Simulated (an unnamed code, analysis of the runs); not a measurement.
# Scatterers in a linear C chain, part 3 of 6

Wanted: T(E), conductance and thermopower of the chain with each of a few defects.

unnamed code; DFT RPBE, plane waves, PAW; relaxation of a chain's period (the session's first sound run).

So far, channels at the energy nearest the Fermi level, one spin: step 3 (bands of the perfect wire) 2.

## Step 5: Transmission between the leads, 18 atoms, spin none, defect HH set into the chain

This step: DFT RPBE, plane waves, PAW; transmission of a junction in a chain (unnamed code).

The cell is now read as a scatterer between two semi-infinite leads, named by two sites one period apart. The scattering states in its self-consistent potential are matched to the leads' states at each energy. One point across is taken, as for a wire in vacuum.

input.yaml

```yaml
crystal:
  lattice:
    - [7.5, 0.0, 0.0]
    - [0.0, 7.5, 0.0]
    - [0.0, 0.0, 22.0570434934]
  atoms:
    - { symbol: C, position: [0.5, 0.5, 0.0] }
    - { symbol: C, position: [0.5, 0.5, 0.058336364] }
    - { symbol: C, position: [0.5, 0.5, 0.116672728] }
    - { symbol: C, position: [0.5, 0.5, 0.175009092] }
    - { symbol: C, position: [0.5, 0.5, 0.2306014756] }
    - { symbol: C, position: [0.5, 0.5, 0.2887771001] }
    - { symbol: C, position: [0.5, 0.5, 0.3440014754] }
    - { symbol: C, position: [0.5, 0.5, 0.4028740353] }
    - { symbol: C, position: [0.5, 0.5, 0.4573356246] }
    - { symbol: C, position: [0.5, 0.5, 0.5984360728] }
    - { symbol: C, position: [0.5, 0.5, 0.6529373757] }
    - { symbol: C, position: [0.5, 0.5, 0.7117266239] }
    - { symbol: C, position: [0.5, 0.5, 0.7670830037] }
    - { symbol: C, position: [0.5, 0.5, 0.824990908] }
    - { symbol: C, position: [0.5, 0.5, 0.883327272] }
    - { symbol: C, position: [0.5, 0.5, 0.941663636] }
    - { symbol: H, position: [0.5, 0.5, 0.5034501959] }
    - { symbol: H, position: [0.5, 0.5, 0.5523246228] }
kpoints:
  mp_grid: { grid: [1, 1, 6] }
scf:
  occupations: { method: fermi_dirac, width: 0.05 }
hamiltonian:
  xc: rpbe
output:
  transmission:
    e_range: [-2, 2]
    de: 0.035
    kmesh: [1, 1]
    reduced_basis: true
    leads: [[15, 0]]
  dos: { projected: true, e_range: [-4, 3] }
  write_potential: true
  write_density: true
  volumetric_format: npy
  elf: true
```

Run with:

```console
> dft run input.yaml --threads 4 --pin off --max-ram 8192MiB --backend cpu --events-out ev --progress --plain --runs-dir out
```

Numbers of over 12 decimals in the logs are rounded to 6 here.

The log of the run:

```text
[...]
Crystal: 18 atoms, lattice volume = 1240.709 Å³
Basis set: ecut = 420 eV, 24257 PW (Γ)
Bands: 51, of which v1, the nominal top of the filled ones, is band 33 counted from 1 (32 counted from 0)
Symmetry: 8 space group operations
[...]
k-points: 4 of 6 (time reversal used)
[...]
SCF iter   1: F=—  HF=-4051.547750 eV  |F-HF|=—  |Δ(HF+E_count)|=         —  Δρ=4.19e-3  dr2=2.52e-1  ethr=1.77e-3  ⟨swp⟩=13.2  Hψ=1452  notcnv=0  defer=20
[...]
SCF iter  12: F=-4051.465782 eV  HF=-4051.465782 eV  |F-HF|=3.54e-8  |Δ(HF+E_count)|=   2.29e-7  Δρ=1.45e-6  dr2=3.51e-8  ethr=1.52e-10  ⟨swp⟩=24.2  Hψ=1240  notcnv=0
SCF 1 converged in 12 iterations: F = -4051.465782 eV  dr2 = 3.51e-8
[...]
transmission: 28 of 168 steps passed
transmission: 56 of 168 steps passed
[...]
transmission: 168 of 168 steps passed
WARN: The output density's exchange-correlation potential varies sharply where the density is thin. Do not read a vacuum level from v_tot or v_xc, or from such a field of the output density. On a cell that repeats whose density bears no net charge and no dipole along the vacuum's axis use v_es (v_loc + v_h of the components); under efield.dipole_correction with no amplitude use v_es + v_field, which holds any externa [...]
SCF converged after 12 iterations
Free energy (F): -4051.465782 eV
[...]
Internal energy: -4051.465775 eV  (E = F + TS)
E sigma→0 (E₀):  -4051.465779 eV
Entropy (-TS):   -0.000007 eV (-0.000 meV/atom)
Fermi energy:    -3.640110 eV
[...]
--- Band table (eV) ---
  k-point 0: bands = [... 29 lower, -5.5424, -5.5424, -4.2861, -4.2861, -3.0042, -3.0042, -1.3622, -1.3622, ... 14 higher]
  k-point 1: bands = [... 29 lower, -5.5240, -5.5240, -4.3082, -4.3082, -2.9731, -2.9731, -1.4229, -1.4229, ... 14 higher]
  k-point 2: bands = [... 29 lower, -5.4873, -5.4873, -4.3519, -4.3519, -2.9093, -2.9093, -1.5339, -1.5339, ... 14 higher]
  k-point 3: bands = [... 29 lower, -5.4689, -5.4689, -4.3735, -4.3735, -2.8763, -2.8763, -1.5865, -1.5865, ... 14 higher]
--- Transmission ---
  basis      : 497 plane waves across, 28 finite elements along
  points     : 1, standing for a mesh of 1 x 1
[...]
crystal 0  : C1, at the sites [15, 0], period 1.2867 Å, over 10.29 Å; its Hamiltonian steps by up to 5.8 meV
[...]
filled         : 38.7 meV under the level at which it is neutral
    channels       : 2.000000e0 a spin
[...]
junction   : crystal 0 to crystal 0, -0.11 to 20.66 Å
    transmission   : 2.667059e-2 a spin
    error estimate : 4.721592e-6 a spin from the reduction of the transverse basis, at the most 1.182672e-5 at 1.955000 eV
    conductance    : 3.6816e12 S/m² at 300 K (3.6825e12 on every other energy)
    error estimate : 0.0 % from the energy spacing and 0.0 % from band edges of the leads and from resonances (wavevectors taken as independent; lower de), 0.0 % from the reduction of the transverse basis, 0.4 % from the steps of its leads' Hamiltonians or their offsets (lay more layers), 1.3 % from the distance to neutral
    resistance     : 2.6799e-1 Ω µm² beyond half of each lead's own
```

Run time: 24 s. Hardware: 4 threads of Arm Neoverse V1, shared host; peak memory 1.4 GiB; 76 s of CPU time.

Numbers from this step:

- transmission at the energy nearest the Fermi level, one spin: 0.02667
- step of the lead's Hamiltonian: 5.8 meV
- conductance of the junction: 0.02673 G₀

Table of transmission, one spin by energy, zero at the Fermi level:

| energy (eV) | transmission, one spin |
| --- | --- |
| -2.00 | 0.0264 |
| -1.90 | 0.0255 |
| -1.79 | 0.0247 |
| -1.69 | 0.0239 |
| -1.58 | 0.0232 |
| -1.48 | 0.0226 |
| -1.37 | 0.0222 |
| -1.23 | 0.0218 |
| -1.12 | 0.0217 |
| -1.02 | 0.0217 |
| -0.92 | 0.0219 |
| -0.81 | 0.0221 |
| -0.70 | 0.0224 |
| -0.60 | 0.0228 |
| -0.49 | 0.0233 |
| -0.39 | 0.0239 |
| -0.28 | 0.0245 |
| -0.18 | 0.0252 |
| -0.07 | 0.0261 |
| -0.01 | 0.0267 |
| 0.07 | 0.0273 |
| 0.17 | 0.0284 |
| 0.28 | 0.0297 |
| 0.38 | 0.0311 |
| 0.48 | 0.0327 |
| 0.59 | 0.0345 |
| 0.69 | 0.0366 |
| 0.80 | 0.0390 |
| 0.91 | 0.0418 |
| 1.01 | 0.0449 |
| 1.11 | 0.0485 |
| 1.22 | 0.0527 |
| 1.36 | 0.0592 |
| 1.47 | 0.0649 |
| 1.57 | 0.0713 |
| 1.68 | 0.0786 |
| 1.78 | 0.0869 |
| 1.89 | 0.0961 |
| 1.99 | 0.106 |

The open channels of the lead, one spin stays at 2 for energy from -2 to 1.99 eV.

Projected DOS an atom over height of the atomic layer and energy from the Fermi level.  broadened by a Gaussian of 0.15 eV, since few k-points sample the long cell.

Ten even steps from '_' (0.00 states/eV) to '@' (1.11 states/eV), each cell a mean:
```
____________________________________
____________________________________
--::==..++__==__==____++__++__++..==
==--##..##__##__**____##__%%..%%::**
____..__..__..__..____..__..__..__..
____________________________________
____________________________________
..__..__..__..__..____..__..__..__..
++==##::##..##__**____##__%%..%%::**
--::==..==__==__==____==__++__++..--
____________________________________
____________________________________
::::__--__--::..--____--....::__--__
****__@@__%%++--@@____##::==**__@@..
....__::__::..__::____::__....__::__
____________________________________
..::##..::**__==**____**==__**::..##
..::##..::**__++**____**++__##::..##
______________________..____________
====__..==..__==--____--++__..++::__
##%%__::##::__##++____##@@__--@@==__
..::____..____....____..::____::..__
```
Columns: height of the atomic layer (Å) from 0 to 20.8 (not evenly spaced); rows upwards: energy from the Fermi level (eV) from -3.98 to 1.47.

Valence density in the ca plane at fractional y = 0.500, with atoms of C and H within 0.2 Å of it. It is the smooth field of the valence electrons, not physical close to the nuclei.

Values in e/Å³, 11 rows by 16 columns, each cell a mean:
```
0.0 0.0 0.0 0.0 0.0 0.0 0.0 0.0 0.0 0.0 0.0 0.0 0.0 0.0 0.0 0.0
0.0 0.0 0.0 0.0 0.0 0.0 0.0 0.0 0.0 0.0 0.0 0.0 0.0 0.0 0.0 0.0
0.0 0.0 0.0 0.0 0.0 0.0 0.0 0.0 0.0 0.0 0.0 0.0 0.0 0.0 0.0 0.0
0.1 0.1 0.1 0.1 0.1 0.1 0.1 0.1 0.0 0.0 0.1 0.1 0.1 0.1 0.1 0.1
1.0 1.1 1.1 1.0 1.1 1.0 1.1 1.1 0.6 0.3 0.9 1.2 1.0 1.1 1.1 1.0
2.0 2.0 2.0 2.0 2.2 2.0 2.0 2.1 1.6 1.0 1.8 2.2 2.0 2.1 2.0 2.0
0.6 0.6 0.6 0.6 0.7 0.6 0.6 0.6 0.3 0.2 0.5 0.7 0.6 0.6 0.6 0.6
0.1 0.1 0.1 0.0 0.1 0.0 0.1 0.1 0.0 0.0 0.0 0.1 0.0 0.1 0.1 0.1
0.0 0.0 0.0 0.0 0.0 0.0 0.0 0.0 0.0 0.0 0.0 0.0 0.0 0.0 0.0 0.0
0.0 0.0 0.0 0.0 0.0 0.0 0.0 0.0 0.0 0.0 0.0 0.0 0.0 0.0 0.0 0.0
0.0 0.0 0.0 0.0 0.0 0.0 0.0 0.0 0.0 0.0 0.0 0.0 0.0 0.0 0.0 0.0
```
Columns run along c (16.0 Å, from fractional 0.12 to 0.84 of the cell), rows up along a (7.5 Å). Atoms in or near the plane, at fractional coordinates: C at (0.18, 0.50), C at (0.23, 0.50), C at (0.29, 0.50), C at (0.34, 0.50), C at (0.40, 0.50), C at (0.46, 0.50), C at (0.60, 0.50), C at (0.65, 0.50), C at (0.71, 0.50), C at (0.77, 0.50), C at (0.82, 0.50), H at (0.50, 0.50), H at (0.55, 0.50).

Electrostatic potential energy in the ca plane at fractional y = 0.500, with atoms of C and H within 0.2 Å of it. With pseudopotentials it is smooth inside the atoms' cores, unlike the true potential.

Ten even steps from '0' (-69 eV) to '9' (1 eV), each cell a mean:
```
99999999999999999999999999999999999999999999
99999999999999999999999999999999999999999999
99999999999999999999999999999999999999999999
99999999999999999999999999999999999999999999
99999999999999999999999999999999999999999999
99999999999999999999999999999999999999999999
99999999999999999999999999999999999999999999
89988988998898899889889999999889889888988988
36634743663464366356437788886356446535644653
02200300220030032002003247232013003201300310
04411521440241144124115568563124115302411530
68877877886787788678778999998678778767877876
99999999999999999999999999999999999999999999
99999999999999999999999999999999999999999999
99999999999999999999999999999999999999999999
99999999999999999999999999999999999999999999
99999999999999999999999999999999999999999999
99999999999999999999999999999999999999999999
99999999999999999999999999999999999999999999
99999999999999999999999999999999999999999999
```
Columns run along c (16.0 Å, from fractional 0.12 to 0.84 of the cell; values clipped at the 3rd and 97th percentile), rows up along a (7.5 Å). Atoms in or near the plane, at fractional coordinates: C at (0.18, 0.50), C at (0.23, 0.50), C at (0.29, 0.50), C at (0.34, 0.50), C at (0.40, 0.50), C at (0.46, 0.50), C at (0.60, 0.50), C at (0.65, 0.50), C at (0.71, 0.50), C at (0.77, 0.50), C at (0.82, 0.50), H at (0.50, 0.50), H at (0.55, 0.50).

ELF in the ca plane at fractional y = 0.500, with atoms of C and H within 0.2 Å of it. It is the smooth field of the valence electrons, not physical close to the nuclei.

Ten even steps from '0' (0.00 × 1e-1) to '9' (9.90 × 1e-1), each cell a mean:
```
00000000000000000000000000000000000000000000
00000000000000000000000000000000000000000000
00000000000000000000000000000000000000000000
00000000000000000000000000000000000000000000
00000000000010000011110000001111000000000000
11112221111222111123332000012333211122221112
44445554334555433456654200134566533345544344
66667776666777666678766621466678766667766666
58856865775786587578658963897578658757855875
17713831771483187148329985997148228615822860
37735853772584387258439974997368448726834862
67767876776787677678767841687678767767866776
55556665555666544567665410245677654556665555
32223332222343222245543100023454321233432223
10001111000111000012221000001222100011110001
00000000000000000001110000000110000000000000
00000000000000000000000000000000000000000000
00000000000000000000000000000000000000000000
00000000000000000000000000000000000000000000
00000000000000000000000000000000000000000000
```
Columns run along c (16.0 Å, from fractional 0.12 to 0.84 of the cell), rows up along a (7.5 Å). Atoms in or near the plane, at fractional coordinates: C at (0.18, 0.50), C at (0.23, 0.50), C at (0.29, 0.50), C at (0.34, 0.50), C at (0.40, 0.50), C at (0.46, 0.50), C at (0.60, 0.50), C at (0.65, 0.50), C at (0.71, 0.50), C at (0.77, 0.50), C at (0.82, 0.50), H at (0.50, 0.50), H at (0.55, 0.50).

By hand: the program gives 3.6816 × 10^12 S/m² over the cell's cross-section of 56.25 Å² = 5.625 × 10^-19 m², so one cell conducts 2.071 × 10^-6 S. Divided by G0 = 2e²/h = 7.748 × 10^-5 S this is 0.0267 G0, a resistance of 483 kΩ.

The conductance is 0.0267 G₀, with 2 channels a spin open in the lead. The lead's Hamiltonian steps by 5.8 meV, which the program lets pass, though it counts in the error estimate.

## Step 6: Landauer integrals, 18 atoms

This step: Landauer integrals over the computed T(E), interpolated linearly between its energies (analysis of the runs above).

Conductance and thermopower are moments of T(E) over the thermal window; sliding the window along E stands for a gate that leaves T(E) rigid.

This step gave:

```
conductance at 300 K, interpolated from T(E) : 0.02673 G₀
thermopower at 300 K                         : -2.505 μV/K
Lorenz number over L0                        : 1.001
```

T(E) held rigid; rough near sharp steps of T(E). Conductance at 300 K against shift of the leads' level:

```csv
shift of the leads' level (eV),conductance at 300 K (G₀)
-1.65,0.0236
-1.55,0.0230
-1.45,0.0225
-1.40,0.0223
-1.30,0.0220
-1.20,0.0218
-1.10,0.0217
-1.05,0.0217
-0.95,0.0218
-0.85,0.0220
-0.75,0.0223
-0.65,0.0226
-0.60,0.0228
-0.50,0.0233
-0.40,0.0238
-0.30,0.0244
-0.20,0.0251
-0.15,0.0255
-0.05,0.0263
0.05,0.0272
0.15,0.0282
0.20,0.0288
0.30,0.0300
0.40,0.0314
0.50,0.0330
0.60,0.0347
0.65,0.0357
0.75,0.0379
0.85,0.0403
0.95,0.0431
1.05,0.0463
1.10,0.0480
1.20,0.0519
1.30,0.0563
1.40,0.0613
1.45,0.0641
1.55,0.0701
1.65,0.0769
```

T(E) held rigid; rough near sharp steps of T(E). Thermopower at 300 K against shift of the leads' level:

```csv
shift of the leads' level (eV),thermopower at 300 K (μV/K)
-1.65,2.11
-1.55,1.79
-1.45,1.42
-1.40,1.22
-1.30,0.824
-1.20,0.432
-1.10,0.0601
-1.05,-0.116
-0.95,-0.444
-0.85,-0.740
-0.75,-1.01
-0.65,-1.24
-0.60,-1.35
-0.50,-1.56
-0.40,-1.75
-0.30,-1.94
-0.20,-2.12
-0.15,-2.21
-0.05,-2.41
0.05,-2.61
0.15,-2.82
0.20,-2.94
0.30,-3.17
0.40,-3.43
0.50,-3.70
0.60,-3.99
0.65,-4.14
0.75,-4.44
0.85,-4.75
0.95,-5.07
1.05,-5.38
1.10,-5.53
1.20,-5.83
1.30,-6.11
1.40,-6.37
1.45,-6.48
1.55,-6.69
1.65,-6.85
```

The two levels move by half the bias each and T(E) is held rigid. Current from the zero-bias T(E) against bias:

```
bias (V)  current from the zero-bias T(E) (μA)
   0.000                                     0
   0.100                                 0.207
   0.200                                 0.414
   0.300                                 0.622
   0.400                                 0.831
   0.500                                  1.04
   0.600                                  1.25
   0.700                                  1.46
   0.800                                  1.67
   0.900                                  1.89
   1.000                                  2.11
   1.100                                  2.32
   1.200                                  2.55
   1.300                                  2.77
   1.400                                  3.00
   1.500                                  3.23
   1.600                                  3.46
   1.700                                  3.70
   1.800                                  3.95
   1.900                                  4.20
   2.000                                  4.45
```

By hand, Mott's formula: S = −(π²k²T/3e) d ln T/dE, and π²k²T/3e = 7.33 μV/K × eV at 300 K. The computed T is 0.0261 at -0.075 eV and 0.0273 at +0.065 eV, so d ln T/dE ≈ 0.340 per eV and S ≈ -2.49 μV/K, against -2.50 from the integrals.

The thermopower is -2.50 μV/K. The Lorenz ratio is 1.00, where the Wiedemann-Franz law gives 1. Moving the level by up to 0.1 eV either way gives -2.7 to -2.3 μV/K.

(Part 3 of 6 ends here.)

[Logs are printed without paths, hosts, clocks, repeated set-up lines and the standing remarks that a program may print on its own settings, such as how far it seeks lower states.]

[Hosts, paths, dates, database ids (printed as entryN), source tags and the programs' standing remarks are cut or masked in the printed files.]
